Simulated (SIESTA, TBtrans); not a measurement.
**21 atomic layers of InAs(001), As-terminated, between Mo(100) leads (relaxed at zero bias, lead layers held): electron transport**

Which level of theory is enough for the transmission of 21 atomic layers of InAs(001), As-terminated, between Mo(100) leads (relaxed at zero bias, lead layers held)? The current runs along the third cell vector; the first and last atoms are layers of the leads.

Main program and level: SIESTA 5.4.2 and TBtrans 5.4.2; PBE, numerical atomic orbitals (DZP), PseudoDojo norm-conserving files converted to PSML; other levels are named step by step, in the first sound run; inputs show where later runs differ.

**1. The starting structure**

The cell holds 47 atoms: 26 Mo, 11 As and 10 In. Cell: a = 4.469 Å, b = 4.469 Å, c = 52.733 Å, α = 90.0°, β = 90.0°, γ = 90.0°. Regions: left electrode layer, 8 atoms (8 Mo); scattering region, 31 atoms (10 Mo, 11 As and 10 In); right electrode layer, 8 atoms (8 Mo). The structure's axis is c.

**2. Relaxing the channel**

The cell was put together by a script, and a conductance hangs on how the channel binds, so the channel relaxes first, in a cell of fixed length. The input lists the atoms that are held; the electrode layers are among them, since they must match the electrode run.

RELAX.fdf reads:

```
SystemLabel RELAX
NumberOfAtoms 47
NumberOfSpecies 3
%block ChemicalSpeciesLabel
  1 42 Mo
  2 33 As
  3 49 In
%endblock ChemicalSpeciesLabel
LatticeConstant 1.0 Ang
%block LatticeVectors
  4.468915 0.000000 0.000000
  0.000000 4.468915 0.000000
  0.000000 0.000000 52.732815
%endblock LatticeVectors
AtomicCoordinatesFormat Ang
%block AtomicCoordinatesAndAtomicSpecies
  0.000000 0.000000 0.790000 1
  2.234457 2.234457 0.790000 1
  2.234457 0.000000 2.370000 1
  0.000000 2.234457 2.370000 1
  0.000000 0.000000 3.950000 1
  2.234457 2.234457 3.950000 1
  2.234457 0.000000 5.530000 1
  0.000000 2.234457 5.530000 1
  0.000000 0.000000 7.110000 1
  2.234457 2.234457 7.110000 1
  2.234457 0.000000 8.690000 1
  0.000000 2.234457 8.690000 1
  0.000000 0.000000 10.393907 2
  2.234457 0.000000 11.912157 3
  2.234457 2.234457 13.430407 2
  0.000000 2.234457 14.948657 3
  0.000000 0.000000 16.466907 2
  2.234457 0.000000 17.985157 3
  2.234457 2.234457 19.503407 2
  0.000000 2.234457 21.021657 3
  0.000000 0.000000 22.539907 2
  2.234457 0.000000 24.058157 3
  2.234457 2.234457 25.576407 2
  0.000000 2.234457 27.094657 3
  0.000000 0.000000 28.612907 2
  2.234457 0.000000 30.131157 3
  2.234457 2.234457 31.649407 2
  0.000000 2.234457 33.167657 3
  0.000000 0.000000 34.685907 2
  2.234457 0.000000 36.204157 3
  2.234457 2.234457 37.722407 2
  0.000000 2.234457 39.240657 3
  0.000000 0.000000 40.758907 2
  2.234457 0.000000 42.462815 1
  0.000000 2.234457 42.462815 1
  0.000000 0.000000 44.042815 1
  2.234457 2.234457 44.042815 1
  2.234457 0.000000 45.622815 1
  0.000000 2.234457 45.622815 1
  0.000000 0.000000 47.202815 1
  2.234457 2.234457 47.202815 1
  2.234457 0.000000 48.782815 1
  0.000000 2.234457 48.782815 1
  0.000000 0.000000 50.362815 1
  2.234457 2.234457 50.362815 1
  2.234457 0.000000 51.942815 1
  0.000000 2.234457 51.942815 1
%endblock AtomicCoordinatesAndAtomicSpecies
XC.Functional GGA
XC.Authors PBE
PAO.BasisSize DZP
PAO.EnergyShift 0.01 Ry
PAO.SplitNorm 0.15
Mesh.Cutoff 200 Ry
ElectronicTemperature 1200 K
Spin non-polarized
MaxSCFIterations 100
SCF.MustConverge false
SCF.DM.Tolerance 0.001
SCF.H.Tolerance 0.01 eV
SCF.Mixer.Method Pulay
SCF.Mixer.Weight 0.1
SCF.Mixer.History 8
WriteMullikenPop 1
%block kgrid.MonkhorstPack
  3 0 0 0.0
  0 3 0 0.0
  0 0 1 0.0
%endblock kgrid.MonkhorstPack
MD.TypeOfRun Broyden
MD.Steps 14
MD.MaxForceTol 0.1 eV/Ang
MD.MaxDispl 0.15 Ang
Geometry.Must.Converge false
WriteForces true
WriteMDXmol true
%block Geometry.Constraints
  atom [1 -- 8]
  atom [40 -- 47]
%endblock Geometry.Constraints
```

Run with:

```
$ OMP_NUM_THREADS=1 mpirun -n 4 siesta RELAX.fdf > relax.out
```

The log of the run:

```text
[set-up: chosen lines alone; mixer, timer, moment and ruler lines and repeats of a warning are left out throughout]
                           *  WELCOME TO SIESTA  *
reinit: Reading from file RELAX.fdf
reinit: System Label: RELAX
Semicore shell(s) with  8 electrons included in the valence for Mo
Semicore shell(s) with 10 electrons included in the valence for As
Semicore shell(s) with 10 electrons included in the valence for In
%block PAO.Basis                 # Define Basis set
# WARNING: This information might be incomplete!
Mo                    5                    # Species label, number of l-shells
 n=4   0   1                         # n, l, Nzeta
   2.931
   1.000
 n=5   0   2                         # n, l, Nzeta
   7.780      5.825
   1.000      1.000
 n=4   1   1                         # n, l, Nzeta
   3.346
   1.000
 n=5   1   1                         # n, l, Nzeta
   7.780
   1.000
 n=4   2   2                         # n, l, Nzeta
   5.681      3.889
   1.000      1.000
As                    4                    # Species label, number of l-shells
 n=4   0   2                         # n, l, Nzeta
   4.878      3.442
   1.000      1.000
 n=4   1   2                         # n, l, Nzeta
   6.330      4.543
   1.000      1.000
 n=3   2   1                         # n, l, Nzeta
   2.547
   1.000
 n=4   2   1                         # n, l, Nzeta
   6.330
   1.000
In                    4                    # Species label, number of l-shells
 n=5   0   2                         # n, l, Nzeta
   6.130      4.466
   1.000      1.000
 n=5   1   2                         # n, l, Nzeta
   8.345      6.217
   1.000      1.000
 n=4   2   1                         # n, l, Nzeta
   3.597
   1.000
 n=5   2   1                         # n, l, Nzeta
   8.345
   1.000
%endblock PAO.Basis
siesta: System type = bulk
initatomlists: Number of atoms, orbitals, and projectors:     47   872   846
redata: Spin configuration                          = none
redata: Mesh Cutoff                                 =   200.0000 Ry
redata: Max. number of SCF Iter                     =      100
Total number of electrons:   659.000000
siesta: k-grid: Number of k-points = 5
  [ 1 -- 8 ]
  [ 40 -- 47 ]
                        Begin Broyden opt. move =      0
Attempting to read DM from file... Failed...
InitMesh: MESH = 40 x 40 x 450 = 720000
InitMesh: Mesh cutoff (required, used) =   200.000   201.264 Ry
[...]
iscf     Eharris(eV)        E_KS(eV)     FreeEng(eV)     dDmax    Ef(eV) dHmax(eV)
   scf:    1   -98061.373464   -99053.431400   -99054.355955  1.132270 -2.380317148.614640
   scf:    2  1094132.332320   290625.595847   290624.382879  2.960528 -7.389115**********
   scf:    3   -83348.602209   -99283.225539   -99283.973192  3.033234 -2.888289108.330936
   scf:    4   -99538.339464   -99450.294905   -99451.035210  0.271440 -2.841056 43.059914
   scf:    5   -99462.734894   -99460.850081   -99461.525619  0.061900 -2.915486 45.800523
   scf:    6   -99462.591927   -99468.588412   -99469.273484  0.084173 -2.943308 39.693752
   scf:    7   -99488.663840   -99484.869343   -99485.574034  0.075347 -2.971835 23.288737
   scf:    8   -99510.193831   -99499.697989   -99500.445309  0.121719 -3.177403 11.122364
   scf:    9   -99512.739559   -99508.313839   -99509.207335  0.156100 -3.535783  3.757808
   scf:   10   -99508.553902   -99508.750550   -99509.656419  0.035688 -3.602159  2.997758
   scf:   11   -99508.781993   -99508.850121   -99509.767551  0.013934 -3.629561  1.240781
   scf:   12   -99508.860587   -99508.892093   -99509.815163  0.008184 -3.648816  1.465883
[... 117 or more further cycles, with the geometry moves between them ...]
   scf:    1   -99508.986625   -99509.693283   -99510.542924  0.011473 -3.593552  3.273589
   scf:    2   -67363.532091   -88804.572454   -88805.972804  1.591903 -4.248192852.905399
   scf:    3   -99375.866964   -99501.755646   -99502.561450  1.574384 -3.610910 19.817617
   scf:    4   -99508.179131   -99507.667114   -99508.509236  0.026762 -3.627248 11.181624
   scf:    5   -99509.594427   -99509.850688   -99510.692844  0.017412 -3.603875  2.392428
   scf:    6   -99509.839207   -99509.873717   -99510.717495  0.003103 -3.606381  2.150823
   scf:    7   -99509.906654   -99509.895155   -99510.739753  0.001666 -3.607691  1.633232
   scf:    8   -99509.922977   -99509.910122   -99510.755078  0.000595 -3.609527  1.319906
   scf:    9   -99509.926691   -99509.918751   -99510.763986  0.000385 -3.611564  1.126364
   scf:   10   -99509.943831   -99509.933016   -99510.778925  0.000825 -3.616027  0.701547
   scf:   11   -99509.940737   -99509.941310   -99510.788257  0.001160 -3.623463  0.018409
   scf:   12   -99509.941275   -99509.941297   -99510.788268  0.000088 -3.623526  0.009370
SCF Convergence by DM+H criterion
max |DM_out - DM_in|         :     0.0000878048
max |H_out - H_in|      (eV) :     0.0093699043
SCF cycle converged after 12 iterations
[...]
siesta: E_KS(eV) =           -99509.9413
[...]
Max    0.073688    constrained
[...]
outcoor: Relaxed atomic coordinates (Ang):
[...]
siesta: Final energy (eV):
siesta:  Band Struct. =  -17275.988824
siesta:       Kinetic =   49914.042014
siesta:       Hartree =  253331.241379
siesta:         Edftu =       0.000000
siesta:       Eso     =       0.000000
siesta:    Ext. field =       0.000000
siesta:         Exch. =  -18596.255812
siesta:         Corr. =   -1248.778819
siesta:     Bulk bias =       0.000000
siesta:   Exch.-corr. =  -19845.034630
siesta:  Ion-electron = -558350.156913
siesta:       Ion-ion =  175439.966854
siesta:       Ekinion =       0.000000
siesta: D3 dispersion =       0.000000
siesta:         Total =  -99509.941297
siesta:         Fermi =      -3.623526
[...]
WARNING: BASIS_ENTHALPY and BASIS_HARRIS_ENTHALPY files are deprecated. They will be removed in future releases.
[...]
Job completed
Job completed
```

Wall time 21 min (4 MPI ranks of Arm Neoverse V1, shared host); peak memory 1.4 GiB.

Step by step:

```tsv
step	energy less that of the first step (eV)
1	0.0000
2	-0.1945
3	-0.7858
4	-0.8117
5	-0.9142
6	-0.9014
7	-0.9678
8	-0.9752
9	-0.9823
```

The atoms that moved most (Å):

```tsv
atom	dx	dy	dz	length
As33	0.000	0.000	0.390	0.390
As13	0.000	0.000	-0.383	0.383
Mo34	0.000	0.000	0.110	0.110
Mo12	0.000	0.000	-0.095	0.095
Mo35	0.000	0.000	0.063	0.063
Mo11	0.000	0.000	-0.048	0.048
Mo10	0.000	0.000	0.043	0.043
Mo39	0.000	0.000	0.041	0.041
```

Numbers from this step:

| Quantity | Value |
| --- | --- |
| free energy | -99510.7883 eV |
| Fermi energy | -3.624 eV |
| orbitals | 872 |
| largest force component on a free atom | 0.07369 eV/Å |
| geometry steps | 10 |

The path lists 9 of the run's 10 geometries; the energy of the last one is missing from the table. From the first geometry to the last the energy changes by -0.985 eV.

**3. The electrode**

This step: PBE, numerical atomic orbitals (DZP), PseudoDojo norm-conserving files converted to PSML; periodic bulk run (SIESTA 5.4.2).

System of this step: principal layer of the lead. The cell holds 8 atoms: 8 Mo. Cell: a = 4.469 Å, b = 4.469 Å, c = 6.320 Å, α = 90.0°, β = 90.0°, γ = 90.0°. The structure's axis is c.

The half-infinite leads enter through self-energies, which come from the Hamiltonian of one bulk principal layer. This run also gives the lead's Fermi level, to which the junction is matched.

ELEC.fdf reads:

```
SystemLabel ELEC
NumberOfAtoms 8
NumberOfSpecies 3
%block ChemicalSpeciesLabel
  1 42 Mo
  2 33 As
  3 49 In
%endblock ChemicalSpeciesLabel
LatticeConstant 1.0 Ang
%block LatticeVectors
  4.468915 0.000000 0.000000
  0.000000 4.468915 0.000000
  0.000000 0.000000 6.320000
%endblock LatticeVectors
AtomicCoordinatesFormat Ang
%block AtomicCoordinatesAndAtomicSpecies
  0.000000 0.000000 0.790000 1
  2.234457 2.234457 0.790000 1
  2.234457 0.000000 2.370000 1
  0.000000 2.234457 2.370000 1
  0.000000 0.000000 3.950000 1
  2.234457 2.234457 3.950000 1
  2.234457 0.000000 5.530000 1
  0.000000 2.234457 5.530000 1
%endblock AtomicCoordinatesAndAtomicSpecies
XC.Functional GGA
XC.Authors PBE
PAO.BasisSize DZP
PAO.EnergyShift 0.01 Ry
PAO.SplitNorm 0.15
Mesh.Cutoff 300 Ry
ElectronicTemperature 300 K
Spin non-polarized
MaxSCFIterations 200
SCF.MustConverge true
SCF.DM.Tolerance 0.0001
SCF.H.Tolerance 0.001 eV
SCF.Mixer.Method Pulay
SCF.Mixer.Weight 0.05
SCF.Mixer.History 10
WriteMullikenPop 1
%block kgrid.MonkhorstPack
  6 0 0 0.0
  0 6 0 0.0
  0 0 16 0.0
%endblock kgrid.MonkhorstPack
Diag.ParallelOverK true
TS.HS.Save true
TS.DE.Save true
```

Run with:

```
$ OMP_NUM_THREADS=1 mpirun -n 4 siesta ELEC.fdf > periodic.lead.out
```

The log of the run:

```text
[set-up: chosen lines alone; mixer, timer, moment and ruler lines and repeats of a warning are left out throughout]
                           *  WELCOME TO SIESTA  *
reinit: Reading from file ELEC.fdf
reinit: System Label: ELEC
Semicore shell(s) with  8 electrons included in the valence for Mo
Semicore shell(s) with 10 electrons included in the valence for As
Semicore shell(s) with 10 electrons included in the valence for In
%block PAO.Basis                 # Define Basis set
# WARNING: This information might be incomplete!
Mo                    5                    # Species label, number of l-shells
 n=4   0   1                         # n, l, Nzeta
   2.931
   1.000
 n=5   0   2                         # n, l, Nzeta
   7.780      5.825
   1.000      1.000
 n=4   1   1                         # n, l, Nzeta
   3.346
   1.000
 n=5   1   1                         # n, l, Nzeta
   7.780
   1.000
 n=4   2   2                         # n, l, Nzeta
   5.681      3.889
   1.000      1.000
As                    4                    # Species label, number of l-shells
 n=4   0   2                         # n, l, Nzeta
   4.878      3.442
   1.000      1.000
 n=4   1   2                         # n, l, Nzeta
   6.330      4.543
   1.000      1.000
 n=3   2   1                         # n, l, Nzeta
   2.547
   1.000
 n=4   2   1                         # n, l, Nzeta
   6.330
   1.000
In                    4                    # Species label, number of l-shells
 n=5   0   2                         # n, l, Nzeta
   6.130      4.466
   1.000      1.000
 n=5   1   2                         # n, l, Nzeta
   8.345      6.217
   1.000      1.000
 n=4   2   1                         # n, l, Nzeta
   3.597
   1.000
 n=5   2   1                         # n, l, Nzeta
   8.345
   1.000
%endblock PAO.Basis
siesta: System type = bulk
initatomlists: Number of atoms, orbitals, and projectors:      8   152   144
redata: Spin configuration                          = none
redata: Mesh Cutoff                                 =   300.0000 Ry
redata: Max. number of SCF Iter                     =      200
Total number of electrons:   112.000000
siesta: k-grid: Number of k-points = 312
Attempting to read DM from file... Failed...
InitMesh: MESH = 48 x 48 x 72 = 165888
InitMesh: Mesh cutoff (required, used) =   300.000   318.846 Ry
[...]
iscf     Eharris(eV)        E_KS(eV)     FreeEng(eV)     dDmax    Ef(eV) dHmax(eV)
   scf:    1   -15228.026392   -15282.080019   -15282.086068  0.473146 -1.941998  6.671241
   scf:    2   -15285.446603   -15283.779786   -15283.787186  0.041579 -2.069887  6.099442
   scf:    3   -15297.134639   -15292.533700   -15292.544712  0.371680 -3.377809  0.167185
   scf:    4   -15292.480397   -15292.524088   -15292.534600  0.028680 -3.270029  0.376602
   scf:    5   -15292.563736   -15292.546920   -15292.557836  0.012454 -3.362046  0.092857
   scf:    6   -15292.549168   -15292.548451   -15292.559475  0.004490 -3.390117  0.005574
   scf:    7   -15292.548478   -15292.548469   -15292.559480  0.000588 -3.388213  0.004340
   scf:    8   -15292.548470   -15292.548470   -15292.559481  0.000041 -3.388457  0.003493
   scf:    9   -15292.548469   -15292.548469   -15292.559481  0.000014 -3.388521  0.003238
mix: Pulay -- inversion failed, > SVD [rank/size] 3 / 8
   scf:   10   -15292.548465   -15292.548468   -15292.559484  0.000174 -3.389556  0.000514
   scf:   11   -15292.548468   -15292.548468   -15292.559484  0.000011 -3.389479  0.000284
SCF Convergence by DM+H criterion
max |DM_out - DM_in|         :     0.0000109131
max |H_out - H_in|      (eV) :     0.0002837423
SCF cycle converged after 11 iterations
[...]
siesta: E_KS(eV) =           -15292.5485
[...]
Max    0.000007    constrained
[...]
siesta: Final energy (eV):
siesta:  Band Struct. =   -3197.837389
siesta:       Kinetic =    4821.119728
siesta:       Hartree =    1931.747087
siesta:         Edftu =       0.000000
siesta:       Eso     =       0.000000
siesta:    Ext. field =       0.000000
siesta:         Exch. =   -2067.482586
siesta:         Corr. =    -172.708916
siesta:     Bulk bias =       0.000000
siesta:   Exch.-corr. =   -2240.191502
siesta:  Ion-electron =   -9558.795292
siesta:       Ion-ion =  -10246.428489
siesta:       Ekinion =       0.000000
siesta: D3 dispersion =       0.000000
siesta:         Total =  -15292.548468
siesta:         Fermi =      -3.389479
[...]
WARNING: BASIS_ENTHALPY and BASIS_HARRIS_ENTHALPY files are deprecated. They will be removed in future releases.
[...]
Mulliken Atomic Populations:
Atom #   charge [q] valence [e]  Species
     1     0.000001   13.999999  Mo
     2    -0.000001   14.000001  Mo
     3     0.000000   14.000000  Mo
     4     0.000000   14.000000  Mo
     5     0.000001   13.999999  Mo
     6    -0.000001   14.000001  Mo
     7     0.000000   14.000000  Mo
     8     0.000000   14.000000  Mo
--------------------
 Total     0.000000
[...]
Job completed
Job completed
```

Elapsed: 35 s, on 4 MPI ranks; peak memory 0.92 GiB.

Numbers from this step:

```yaml
free_energy: -15292.5595 eV
fermi_energy: -3.389 eV
orbitals: 152
largest_coupling_past_the_next_principal_layer: 4.31e-7 eV
```

SIESTA lists orbital radii in bohr. The longest on the lead's atoms, 7.78 bohr, is 4.12 Å, so two such orbitals overlap up to 8.23 Å; the nearest atoms of layers two apart are 8.21 Å apart. The projectors of the pseudopotentials let the Hamiltonian reach a little farther than the overlap.

A principal layer may touch only the next one. The stored Hamiltonian's elements past the next layer are 4.3e-7 eV at most, small enough to leave out.

(Part 1 of 3 ends here.)

[Logs are printed without paths, hosts, clocks, repeated set-up lines and the standing remarks that a program may print on its own settings, such as how far it seeks lower states.]

[Hosts, paths, dates, database ids (printed as entryN), source tags and the programs' standing remarks are cut or masked in the printed files.]

[The hand estimate by Mott's formula is printed only where it lies within 25 % of the full integral.]
